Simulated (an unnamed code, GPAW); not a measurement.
Records of electronic-structure calculations.

**The basis that the transmission of a Rh chain with a Pt atom bridging one bond needs**

The cell holds 15 atoms: 14 Rh and 1 Pt. Cell: a = 9.000 Å, b = 9.000 Å, c = 32.400 Å, α = 90.0°, β = 90.0°, γ = 90.0°. Regions: left lead, 7 atoms (7 Rh); channel, 1 atom (1 Pt); right lead, 7 atoms (7 Rh). Vacuum lies along a and b. The structure is stacked along c, and the current runs across the ab planes.

| Property | Result |
| --- | --- |
| method | GPAW LCAO, PAW setups; Landauer transmission from Green's functions with principal layers (ASE), zero bias (and 1 further level or step) |
| program | GPAW 26.7.0 |
| settings of one run | szp(dzp) basis, PBE, grid spacing 0.2 Å, smearing width 0.1 eV, energies (-2, 2, 0.05) eV, broadening 0.0001 eV, 1×1×3 SCF mesh, 10 k-points along the leads, period 11.5 Å, temperature 500 K, bias (0.1, 0.2, 0.5, 1, 1.5, 2) V |
| cost | 7 runs, 16 min in all on 2 threads of Arm Neoverse V1, shared host (the runs of this entry) |
| notes | The geometry was built from estimated bond lengths and not relaxed, so the numbers describe this model structure. The run had no spin polarisation, so a magnetic state, which chains and small molecules with open shells often have, wasn’t tested. Spin-orbit coupling is left out, which matters for the heavy atoms here. The currents use the zero-bias T(E) throughout, which holds only while the bias is small against the distance to the nearest feature. Within about eight thermal energies of the Fermi level ln T(E) bends sharply from one computed energy to the next, or the lead’s channel count changes, so the thermal averages, above all the thermopower, rest on an interpolation that may be rough. |
| conductance | 2.31 G₀ |
| transmission at the Fermi level, mean of the spins | 1.92 |

In the szp basis the junction conducts 2.31 G₀ at 500 K, with T = 1.92 a spin at the Fermi level; the sz basis reaches that conductance within 10 %. The conductance differs from T at the Fermi level because it averages T(E) over the thermal window, about 0.15 eV wide, in which T changes.

[Hosts, paths, dates, database ids (printed as entryN), source tags and the programs' standing remarks are cut or masked in the printed files.]
